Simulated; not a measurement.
# 4-layer 1T-MgBr2 (AA) in a perpendicular field, part 2 of 2

Wanted: the out-of-plane response of the 4-layer 1T-MgBr2 (AA). A positive field points along +c.

Plane-wave DFT, PBE-D3(BJ), built-in PAW (set soft_1); PAW set soft_1.

So far. Step 2 (Relaxing the slab): The lattice constant a goes from 3.880 to 3.821 Å.

## Step 3: Atoms held, field 0

A sawtooth potential applies the field, turning back in the middle of the vacuum. With the dipole correction the typed value is the field outside the slab. The induced dipole is small, so the SCF threshold is tight.

The cell differs from the one that the last finished run ended in (c 70.005 → 39.893 Å).

input.yaml reads:

```yaml
crystal:
  lattice:
    - [3.8207180297, 0.0, 0.0]
    - [-1.9103590148, 3.3088388744, 0.0]
    - [0.0, 0.0, 39.893406338]
  atoms:
    - { symbol: Br, position: [0.6666666667, 0.3333333333, 0.2256011914] }
    - { symbol: Mg, position: [0.0, 0.0, 0.263630174] }
    - { symbol: Br, position: [0.3333333333, 0.6666666667, 0.3015450436] }
    - { symbol: Br, position: [0.6666666667, 0.3333333333, 0.3834049652] }
    - { symbol: Mg, position: [0.0, 0.0, 0.4212872007] }
    - { symbol: Br, position: [0.3333333333, 0.6666666667, 0.4591664952] }
    - { symbol: Br, position: [0.6666666667, 0.3333333333, 0.5408335048] }
    - { symbol: Mg, position: [0.0, 0.0, 0.5787127993] }
    - { symbol: Br, position: [0.3333333333, 0.6666666667, 0.6165950348] }
    - { symbol: Br, position: [0.6666666667, 0.3333333333, 0.6984549564] }
    - { symbol: Mg, position: [0.0, 0.0, 0.736369826] }
    - { symbol: Br, position: [0.3333333333, 0.6666666667, 0.7743988086] }
kpoints:
  mp_grid: { grid: [12, 12, 1] }
  band_path:
    path: [[0, 0, 0], [0.5, 0, 0], [0.33333333, 0.33333333, 0], [0, 0, 0]]
    npoints: 16
hamiltonian:
  xc: pbe
  dispersion: d3bj
  pseudopotentials: { kind: paw, paw: { folder: soft_1 } }
scf:
  occupations: { method: fermi_dirac, width: 0.02585 }
  convergence: { dr2_threshold: 1.0e-10 }
efield:
  axis: 3
  dipole_correction: true
  ramp_position: 0.97
  ramp_width: 0.06
  amplitude: 0
output:
  dos: { projected: true, e_range: [-6, 5] }
  write_potential: true
  write_density: true
  volumetric_format: npy
  elf: true
```

Run with:

```bash
> dft run input.yaml --threads 4 --pin off --max-ram 12288MiB --backend cpu --events-out ev --progress --plain --runs-dir out
```

Numbers of over 12 decimals in the logs are rounded to 6 here.

Output:

```text
[...]
Crystal: 12 atoms, lattice volume = 504.338 Å³
Basis set: ecut = 420 eV, 9865 PW (Γ)
Bands: 60, of which v1, the nominal top of the filled ones, is band 48 counted from 1 (47 counted from 0)
Symmetry: 6 space group operations
k-points: 19 of 144 (time reversal used)
[...]
SCF iter   1: F=—  HF=-29982.469306 eV  |F-HF|=—  |Δ(HF+E_count)|=         —  Δρ=1.87e-2  dr2=3.12e0  ethr=3.10e-3  p=0.000 e·Å  D=1.44e-13 V/Å  ΔV_dip=-0.00 eV  dr2_dipole=1.15e-7  V_vac-E_F(+/−)=5.40/5.40 eV  ⟨swp⟩=10.8  Hψ=5470  notcnv=0
efield: sawtooth ramp at fractional position 0.9700 (set: `efield.ramp_position`, or a place that a band, a saddle search or an elastic batch's reference lends), width 0.0600; the density the first Hamiltonian is built on has a dipole p = 0.000 e·Å; the dipole correction subtracts the counter field D = 1.44e-13 V/Å, which shifts the + side's vacuum level by -0.00 eV against the − side's; the planar-averaged density in the ramp window peaks in size at 8.5e-6 e/Å³
[...]
SCF iter   2: F=—  HF=-29981.678088 eV  |F-HF|=—  |Δ(HF+E_count)|=   7.91e-1  Δρ=8.87e-3  dr2=4.95e-1  ethr=3.10e-3  p=0.000 e·Å  D=6.78e-5 V/Å  ΔV_dip=-0.00 eV  dr2_dipole=9.51e-8  V_vac-E_F(+/−)=5.21/5.21 eV  ⟨swp⟩=2.1  Hψ=1765  notcnv=0  defer=128
[...]
SCF iter  11: F=-29981.644188 eV  HF=-29981.644188 eV  |F-HF|=7.64e-11  |Δ(HF+E_count)|=  1.16e-10  Δρ=2.75e-8  dr2=1.06e-11  ethr=1.00e-12  p=-0.000 e·Å  D=-8.42e-8 V/Å  ΔV_dip=0.00 eV  dr2_dipole=2.07e-13  V_vac-E_F(+/−)=4.98/4.98 eV  ⟨swp⟩=14.9  Hψ=4365  notcnv=0
SCF 1 converged in 11 iterations: F = -29981.644188 eV  dr2 = 1.06e-11
[...]
NSCF: frozen V_eff on 49 k-points
efield: sawtooth ramp at fractional position 0.9700 (kept from the solve that this one continues, or follows in the run), width 0.0600; the density the first Hamiltonian is built on has a dipole p = -0.000 e·Å; the dipole correction subtracts the counter field D = -8.42e-8 V/Å, which shifts the + side's vacuum level by +0.00 eV against the − side's; the planar-averaged density in the ramp window peaks in size at 8.4e-6 e/Å³
[...]
SCF converged after 11 iterations
Free energy (F): -29981.644188 eV
[...]
Internal energy: -29981.644188 eV  (E = F + TS)
E sigma→0 (E₀):  -29981.644188 eV
Fermi energy:    1.288020 eV
Dipole field:    D = 0.000000 V/Å  (p = 0.000001 e·Å, saw-weighted, corrected)
Work function:   Φ+ = 4.9811 eV   Φ− = 4.9811 eV
Levels:          The Fermi level and band energies are counted from a zero that moves with the ramp; work functions are not
[...]
--- Band table (eV; the first three rows and the last of 19) ---
  k-point 0: bands = [... 44 lower, -1.0645, -1.0534, -1.0534, -1.0439, 3.5301, 3.7649, 4.1184, 4.4797, ... 8 higher]
  k-point 1: bands = [... 44 lower, -1.1153, -1.0838, -1.0692, -1.0191, 3.8441, 4.0471, 4.3638, 4.6967, ... 8 higher]
  k-point 2: bands = [... 44 lower, -1.1910, -1.1507, -1.1286, -1.0710, 4.5223, 4.6441, 4.8465, 5.0661, ... 8 higher]
  k-point 18: bands = [... 44 lower, -1.6483, -1.6483, -1.5134, -1.5134, 4.9697, 5.1644, 5.4167, 5.6353, ... 8 higher]
```

Elapsed: 44 s, on 4 threads of Arm Neoverse V1, shared host; peak memory 1.6 GiB; 2.9 min of CPU time.

This step gave:

- dipole along the normal: 8.39e-7 e·Å
- gap along the path: 4.547 eV
- smallest direct gap along the path: 4.574 eV
- ionisation energy, upper face: 7.286 eV
- electron affinity, upper face: 2.739 eV
- gap, the smaller of path and mesh: 4.547 eV

The electron's electrostatic potential energy less the Fermi level oscillates, so the rows of the table below give means over windows of 2 Å about each position, cut where the curve ends. Its maxima inside the range that stand out by 2 % of the span (Å: eV): 10.5: -5.72, 13.6: 1.77, 16.8: -5.76, 19.9: 1.77, 23.0: -5.76, 26.3: 1.77, 29.4: -5.72. Its minima: 9.8: -6.37, 11.2: -6.41, 16.1: -6.42, 17.6: -6.40, 22.3: -6.40, 23.8: -6.42, 28.7: -6.41, 30.1: -6.37.

Running mean over a fixed 2.5 Å (it still follows the layers) of the planar mean; the ramp of the sawtooth is left out. Electron's electrostatic potential energy less the Fermi level against z; means over each step:

```tsv
z (Å)	electron's electrostatic potential energy less the Fermi level (eV)
4	4.98
6	4.90
8	0.474
10	-5.71
12	-3.78
14	0.247
16	-5.31
18	-4.55
20	0.413
22	-4.79
24	-5.12
26	0.352
28	-4.08
30	-5.56
32	0.892
34	4.92
36	4.98
```

The density of states has structure finer than the step of the table below, so its rows give means over 0.5 eV, whole bins alone (the curve runs from -6 to 4.23 eV). Peaks (eV: height): -5.37: 21.4, -5.28: 20.3, -4.98: 14.0, -3.44: 18.3, -2.91: 36.0, -2.77: 42.2, 3.87: 19.1.

The density of states by energy, zero at the Fermi level of the run, which the smearing sets inside the gap; means over each step:

```tsv
energy (eV)	density of states (states/eV a cell)
-5.5	11.8
-5.0	11.6
-4.5	5.93
-4.0	11.1
-3.5	16.0
-3.0	24.4
-2.5	13.6
-2.0	0
-1.5	0
-1.0	0
-0.5	0
0.0	0
0.5	0
1.0	0
1.5	0
2.0	2.5e-4
2.5	0.232
3.0	1.40
3.5	7.07
```

Projected DOS per atom over height of the atomic layer and energy from the Fermi level. Layers: Br Mg Br Br Mg Br Br Mg Br Br Mg Br from below.

Ten even steps from '0' (0.00 states/eV) to '9' (3.36 states/eV), each cell a mean:
```
020020020020
030030030030
000000000000
000000000000
000000000000
000000000000
000000000000
000000000000
000000000000
000000000000
000000000000
000000000000
000000000000
000000000000
405505505504
909808808909
605505505506
404404404404
202202202202
303303303303
414414414414
000101101000
```
Columns: height of the atomic layer (Å) from 9 to 30.9 (not evenly spaced); rows upwards: energy from the Fermi level (eV) from -5.96 to 4.21.

The electronic bands at the labelled points (eV, zero at the Fermi level of the run, which the smearing sets inside the gap):

```tsv
point	band 45	band 46	band 47	band 48	band 49	band 50	band 51	band 52
Γ	-2.35	-2.34	-2.34	-2.33	2.24	2.48	2.83	3.19
halfway	-2.59	-2.54	-2.51	-2.48	3.62	3.71	3.82	3.91
M	-2.89	-2.83	-2.76	-2.72	3.06	3.06	3.12	3.18
halfway	-2.94	-2.90	-2.81	-2.78	3.64	3.66	3.69	3.72
K	-2.94	-2.94	-2.80	-2.80	3.68	3.88	4.13	4.35
halfway	-2.78	-2.66	-2.56	-2.51	4.05	4.08	4.12	4.16
Γ	-2.35	-2.34	-2.34	-2.33	2.24	2.48	2.83	3.19
```

Valence density in the ca plane at fractional y = 0.000, with atoms of Mg within 0.2 Å of it. It is the smooth field of the valence electrons, not physical close to the nuclei.

Values in units of 1e0 e/Å³, 6 rows by 16 columns, each cell a mean:
```
0.0 0.0 0.0 0.0 0.0 0.0 0.0 0.1 4.2 2.8 0.1 0.0 0.0 0.1 1.8 5.2
0.0 0.0 0.0 0.0 0.0 0.0 0.1 0.2 0.1 0.1 0.2 0.0 0.0 0.2 0.1 0.1
0.0 0.0 0.0 0.0 0.0 0.0 0.1 0.3 0.1 0.2 0.3 0.1 0.1 0.3 0.2 0.1
0.0 0.0 0.0 0.0 0.0 0.0 0.1 0.3 0.1 0.2 0.3 0.1 0.1 0.3 0.2 0.1
0.0 0.0 0.0 0.0 0.0 0.0 0.0 0.1 0.3 0.2 0.1 0.0 0.0 0.1 0.2 0.3
0.0 0.0 0.0 0.0 0.0 0.0 0.0 0.1 7.5 5.1 0.0 0.0 0.0 0.0 3.3 9.3
```
Columns run along c (16.0 Å, from fractional 0.04 to 0.45 of the cell), rows up along a (3.8 Å). Atoms in or near the plane, at fractional coordinates: Mg at (0.26, 0.00), Mg at (0.42, 0.00).

Electrostatic potential energy in the ca plane at fractional y = 0.000, with atoms of Mg within 0.2 Å of it. With pseudopotentials it is smooth inside the atoms' cores, unlike the true potential.

Ten even steps from '0' (-44 eV) to '9' (6 eV), each cell a mean:
```
99999999999999999999985000589999999999860003
99999999999999999999987524789999999999875347
99999999999999999999998888899999999999988888
99999999999999999999899999998999999998899999
99999999999999999998889999988899999988899999
99999999999999999998889999988899999998899999
99999999999999999999999888899999999999998888
99999999999999999999998767889999999999987678
99999999999999999999986201689999999999872015
99999999999999999999984000489999999999850002
```
Columns run along c (16.0 Å, from fractional 0.04 to 0.45 of the cell; values clipped at the 3rd and 97th percentile), rows up along a (3.8 Å). Atoms in or near the plane, at fractional coordinates: Mg at (0.26, 0.00), Mg at (0.42, 0.00).

ELF in the ca plane at fractional y = 0.000, with atoms of Mg within 0.2 Å of it. It is the smooth field of the valence electrons, not physical close to the nuclei.

Values, 6 rows by 16 columns, each cell a mean:
```
0.00 0.00 0.00 0.00 0.00 0.00 0.04 0.11 0.19 0.17 0.11 0.02 0.02 0.11 0.16 0.21
0.00 0.00 0.00 0.00 0.00 0.05 0.32 0.56 0.20 0.27 0.55 0.19 0.15 0.54 0.31 0.16
0.00 0.00 0.00 0.00 0.01 0.14 0.61 0.77 0.37 0.45 0.78 0.36 0.30 0.77 0.51 0.31
0.00 0.00 0.00 0.00 0.00 0.11 0.56 0.75 0.35 0.43 0.75 0.33 0.27 0.74 0.49 0.30
0.00 0.00 0.00 0.00 0.00 0.02 0.20 0.41 0.15 0.19 0.41 0.12 0.09 0.39 0.22 0.13
0.00 0.00 0.00 0.00 0.00 0.00 0.02 0.06 0.20 0.18 0.06 0.01 0.01 0.06 0.17 0.22
```
Columns run along c (16.0 Å, from fractional 0.04 to 0.45 of the cell), rows up along a (3.8 Å). Atoms in or near the plane, at fractional coordinates: Mg at (0.26, 0.00), Mg at (0.42, 0.00).

The gap is 4.55 eV, with the valence edge 7.29 eV and the conduction edge 2.74 eV under the upper vacuum level.

## Step 4: Atoms held, field 0.1 V/Å

Changes to input.yaml since step 3:

```diff
@@ -35,5 +35,4 @@
   ramp_width: 0.06
-  amplitude: 0
+  amplitude: 0.1
 output:
-  dos: { projected: true, e_range: [-6, 5] }
   write_potential: true
@@ -41,2 +40 @@
   volumetric_format: npy
-  elf: true
```

Output:

```text
[...]
Crystal: 12 atoms, lattice volume = 504.338 Å³
Basis set: ecut = 420 eV, 9865 PW (Γ)
Bands: 60, of which v1, the nominal top of the filled ones, is band 48 counted from 1 (47 counted from 0)
Symmetry: 6 space group operations
k-points: 19 of 144 (time reversal used)
[...]
k-point 0: bands = [... 44 lower, -0.9890, -0.9617, -0.7709, -0.7709, 3.4005, 3.7881, 4.1429, 4.5403, ... 8 higher]
  k-point 1: bands = [... 44 lower, -1.0384, -1.0114, -0.8940, -0.7927, 3.7008, 4.0714, 4.3947, 4.7665, ... 8 higher]
  k-point 2: bands = [... 44 lower, -1.2094, -1.0835, -0.9523, -0.8640, 4.3364, 4.6564, 4.8984, 5.1721, ... 8 higher]
  k-point 18: bands = [... 44 lower, -1.6491, -1.6112, -1.3803, -1.3386, 4.8499, 5.1532, 5.4273, 5.7531, ... 8 higher]
[key lines of the parts left out:]
SCF converged after 11 iterations
Free energy (F): -29981.650253 eV
Fermi energy:    1.335365 eV
Dipole field:    D = 0.043526 V/Å  (p = 0.121313 e·Å, saw-weighted, corrected)
```

Wall time 44 s (4 threads); peak memory 1.4 GiB; 2.9 min of CPU time.

The dipole is 0.121 e·Å, and the gap 4.171 eV.

## Step 5: Single point, field -0.1 V/Å

Changes to input.yaml since step 4:

```diff
@@ -35,3 +35,3 @@
   ramp_width: 0.06
-  amplitude: 0.1
+  amplitude: -0.1
 output:
```

Output:

```text
[...]
Crystal: 12 atoms, lattice volume = 504.338 Å³
Basis set: ecut = 420 eV, 9865 PW (Γ)
Bands: 60, of which v1, the nominal top of the filled ones, is band 48 counted from 1 (47 counted from 0)
Symmetry: 6 space group operations
k-points: 19 of 144 (time reversal used)
[...]
k-point 0: bands = [... 44 lower, -0.9890, -0.9617, -0.7709, -0.7709, 3.4005, 3.7881, 4.1429, 4.5403, ... 8 higher]
  k-point 1: bands = [... 44 lower, -1.0384, -1.0114, -0.8940, -0.7927, 3.7008, 4.0714, 4.3947, 4.7665, ... 8 higher]
  k-point 2: bands = [... 44 lower, -1.2094, -1.0835, -0.9523, -0.8640, 4.3364, 4.6564, 4.8984, 5.1721, ... 8 higher]
  k-point 18: bands = [... 44 lower, -1.6491, -1.6112, -1.3803, -1.3386, 4.8499, 5.1532, 5.4273, 5.7531, ... 8 higher]
[key lines of the parts left out:]
SCF converged after 11 iterations
Free energy (F): -29981.650253 eV
Fermi energy:    1.335365 eV
Dipole field:    D = -0.043526 V/Å  (p = -0.121313 e·Å, saw-weighted, corrected)
```

Run time: 44 s. Hardware: 4 threads; peak memory 1.4 GiB; 2.9 min of CPU time.

The dipole is -0.121 e·Å, and the gap 4.171 eV.

## Step 6: Atoms held, field 0.2 V/Å

Changes to input.yaml since step 5:

```diff
@@ -35,3 +35,3 @@
   ramp_width: 0.06
-  amplitude: -0.1
+  amplitude: 0.2
 output:
```

Output:

```text
[...]
Crystal: 12 atoms, lattice volume = 504.338 Å³
Basis set: ecut = 420 eV, 9865 PW (Γ)
Bands: 60, of which v1, the nominal top of the filled ones, is band 48 counted from 1 (47 counted from 0)
Symmetry: 6 space group operations
k-points: 19 of 144 (time reversal used)
[...]
k-point 0: bands = [... 44 lower, -0.8098, -0.7726, -0.4659, -0.4659, 3.1533, 3.7523, 4.2028, 4.4753, ... 8 higher]
  k-point 1: bands = [... 44 lower, -0.8645, -0.7769, -0.6402, -0.4895, 3.4407, 4.0258, 4.4651, 4.7425, ... 8 higher]
  k-point 2: bands = [... 44 lower, -1.0700, -0.9674, -0.7252, -0.5638, 4.0457, 4.5751, 4.9777, 5.0787, ... 8 higher]
  k-point 18: bands = [... 44 lower, -1.5837, -1.5090, -1.1397, -1.0611, 4.6157, 5.0814, 5.4948, 5.9839, ... 8 higher]
[key lines of the parts left out:]
SCF converged after 11 iterations
Free energy (F): -29981.668452 eV
Fermi energy:    1.363483 eV
Dipole field:    D = 0.087062 V/Å  (p = 0.242656 e·Å, saw-weighted, corrected)
```

The job ended after 46 s (4 threads; peak memory 1.4 GiB; 3 min of CPU time).

The dipole is 0.243 e·Å, and the gap 3.619 eV.

## Step 7: Atoms held, field 0.3 V/Å

Changes to input.yaml since step 6:

```diff
@@ -35,3 +35,3 @@
   ramp_width: 0.06
-  amplitude: 0.2
+  amplitude: 0.3
 output:
```

Output:

```text
[...]
Crystal: 12 atoms, lattice volume = 504.338 Å³
Basis set: ecut = 420 eV, 9865 PW (Γ)
Bands: 60, of which v1, the nominal top of the filled ones, is band 48 counted from 1 (47 counted from 0)
Symmetry: 6 space group operations
k-points: 19 of 144 (time reversal used)
[...]
k-point 0: bands = [... 44 lower, -0.5397, -0.5363, -0.1566, -0.1566, 2.8660, 3.6533, 4.0943, 4.2153, ... 8 higher]
  k-point 1: bands = [... 44 lower, -0.6026, -0.5094, -0.3494, -0.1820, 3.1420, 3.9136, 4.2351, 4.4754, ... 8 higher]
  k-point 2: bands = [... 44 lower, -0.8470, -0.7552, -0.4649, -0.2593, 3.7206, 4.4008, 4.5568, 5.0187, ... 8 higher]
  k-point 18: bands = [... 44 lower, -1.5047, -1.3930, -0.8773, -0.7631, 4.3476, 4.9867, 5.5826, 5.9639, ... 8 higher]
[key lines of the parts left out:]
SCF converged after 11 iterations
Free energy (F): -29981.698787 eV
Fermi energy:    1.373923 eV
Dipole field:    D = 0.130618 V/Å  (p = 0.364051 e·Å, saw-weighted, corrected)
```

Wall time 49 s (4 threads); peak memory 1.4 GiB; 3.1 min of CPU time.

The dipole is 0.364 e·Å, and the gap 3.023 eV.

## Step 8: Response, atoms held

This step: plane-wave DFT, PBE-D3(BJ), built-in PAW (set soft_1); response to a field along the normal, atoms held; PAW set soft_1.

The dipoles give the slope, and the difference of two potentials shows where the field is screened.

Numbers from this step:

* equivalent conductor thickness p/(ε₀AE): 17.36 Å
* distance between the outer atoms: 21.89 Å

The dipole of the cell by applied field:

```tsv
applied field (V/Å)	dipole of the cell (e·Å)
-0.100	-0.121
0.000	8.4e-7
0.100	0.121
0.200	0.243
0.300	0.364
```

The local field over applied field oscillates, so the rows of the table below give means over windows of 2 Å about each position, cut where the curve ends. Its maxima inside the range that stand out by 2 % of the span (Å: value): 13.6: 0.451, 19.9: 0.449, 26.3: 0.451. Its minima: 10.5: 0.219, 16.8: 0.219, 23.0: 0.219, 29.4: 0.219.

Local field over the applied field, running mean. From the potentials at -0.1 and 0.1 V/Å; running mean over 2.8 Å. Local field over applied field against z; means over each step:

```tsv
z (Å)	local field over applied field
6	0.949
8	0.529
10	0.233
12	0.294
14	0.414
16	0.245
18	0.269
20	0.421
22	0.261
24	0.250
26	0.418
28	0.284
30	0.237
32	0.557
34	0.958
```

The induced electron density oscillates, so the rows of the table below give means over windows of 3.1 Å about each position, cut where the curve ends. Its maxima inside the range that stand out by 2 % of the span (Å: e/Å³ per V/Å): 8.0: 0.00363, 11.1: 0.00230, 14.5: 0.00322, 17.4: 0.00223, 20.7: 0.00325, 23.6: 0.00228, 27.0: 0.00324, 30.0: 0.00231. Its minima: 9.9: -0.00231, 12.9: -0.00324, 16.3: -0.00228, 19.2: -0.00325, 22.5: -0.00223, 25.4: -0.00323, 28.8: -0.00230, 31.9: -0.00363.

Electrons, planar mean, per unit field. The induced electron density by z; means over each step:

```tsv
z (Å)	induced electron density (e/Å³ per V/Å)
5.69	2.2e-4
8.79	9.0e-4
11.89	-5.4e-4
14.99	5.7e-4
18.09	-5.3e-4
21.19	5.7e-4
24.29	-5.2e-4
27.39	5.7e-4
30.49	-5.5e-4
33.59	-7.0e-4
```

The smaller of the gaps on the path and on the k-mesh, counted as 0 under 0.03 eV; in a wide-gap layer a fall can come from a state in the tilted vacuum. Gap against applied field:

```tsv
applied field (V/Å)	gap (eV)
-0.100	4.17
0.000	4.55
0.100	4.17
0.200	3.62
0.300	3.02
```

By hand: between -0.1 and 0.1 V/Å the dipole changes by 0.2426 e·Å, a slope of 1.213 e·Å²/V. A perfect conductor of thickness t has p = ε₀AEt, so t = 180.95 × 1.213 / 12.642 = 17.36 Å (e/ε₀ = 180.95 V·Å, A in Å²).

The induced dipole is that of a conductor 17.36 Å thick.

## Step 9: Outcome

```json
{"gap without field": "4.55 eV", "ionisation energy, upper face": "7.29 eV", "electron affinity, upper face": "2.74 eV", "equivalent conductor thickness, atoms held": "17.4 Å"}
```

**Reading.** The induced dipole equals that of a perfect conductor 17.36 Å thick, while the outer atoms lie 21.89 Å apart; an out-of-plane ε follows only once a thickness t is chosen, by 1 − 1/ε = 17.36 Å / t. The gap goes from 4.55 eV to 3.02 eV at 0.3 V/Å. In a field the lowest empty level of a wide-gap layer can be a state in the vacuum, whose place depends on the cell. With the field reversed the gap is 4.17 eV at -0.1 V/Å. Semilocal functionals give gaps that are too small, and excitons are not included. Spin-orbit coupling is left out.

[Logs are printed without paths, hosts, clocks, repeated set-up lines and the standing remarks that a program may print on its own settings, such as how far it seeks lower states.]

[Hosts, paths, dates, database ids (printed as entryN), source tags and the programs' standing remarks are cut or masked in the printed files.]

[Maps of the electrostatic potential energy from the program leave out the sawtooth potential of an applied field or a dipole correction, so their vacuum need not be flat; planar profiles and work functions include it.]
